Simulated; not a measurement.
# Is the response still linear at 0.3 V/Å? 1T-PbCl2 4 layers, AA

The dipole of a slab grows in proportion to a weak field along its normal. Does the weak-field slope carry to a strong field?

Set-up. Plane waves with PAW datasets (the program's set soft_1), PBE-D3(BJ); atoms held at their relaxed places, 18 Å of vacuum, dipole correction, cell area 16.38 Å², 18×18 k-points, smearing 0.02585 eV. Without field the slab has a gap of 2.81 eV.

| run | field (V/Å) | dipole (e·Å) |
| --- | --- | --- |
| run 1 | −0.10 | −0.14223 |
| run 2 | 0.00 | 0.00000 |
| run 3 | 0.10 | 0.14222 |
| run 4 | 0.30 | ? |

**Question.** What value belongs in the row marked “?”, and how far can the other rows tell?

A least-squares line through the 3 rows shown has slope 1.422250 and intercept −0.000003; no row lies more than 0.00001 e·Å off it. A perfect conductor with that slope would be 180.95 × 1.42225 / 16.38 = 15.71 Å thick. At 0.30 it gives 1.422250 × 0.30 + (−0.000003) = 0.42667 e·Å, beyond the rows fitted. Rounding and scatter of the rows alone allow about ±0.00001 e·Å there.

The run itself gives 0.42685 e·Å: a miss of +0.00018 e·Å. That is under 1 % of the induced dipole, so the response is still linear.

**Limits.** Ions are held, so this is the electronic response. Of the series that stay linear within 1 %, this collection keeps about one in seven, and it keeps all that bend. Spin-orbit coupling is left out, which changes the bands of elements this heavy.

Wall times in the study that this comes from, which may hold more runs than are used here (PBE-D3(BJ), PbCl2, 12 atoms, cutoff 420 eV), all on 4 threads of Intel Xeon Platinum 8375C at 2.90GHz (Ice Lake), shared host:

| run | k-mesh | runs | wall time |
| --- | --- | --- | --- |
| cell relaxation | 12×12×1 | 1 | 4.3 min |
| SCF, bands and DOS | 18×18×1 | 1 | 60 s |
| SCF and bands | 18×18×1 | 4 | 56 to 65 s each |
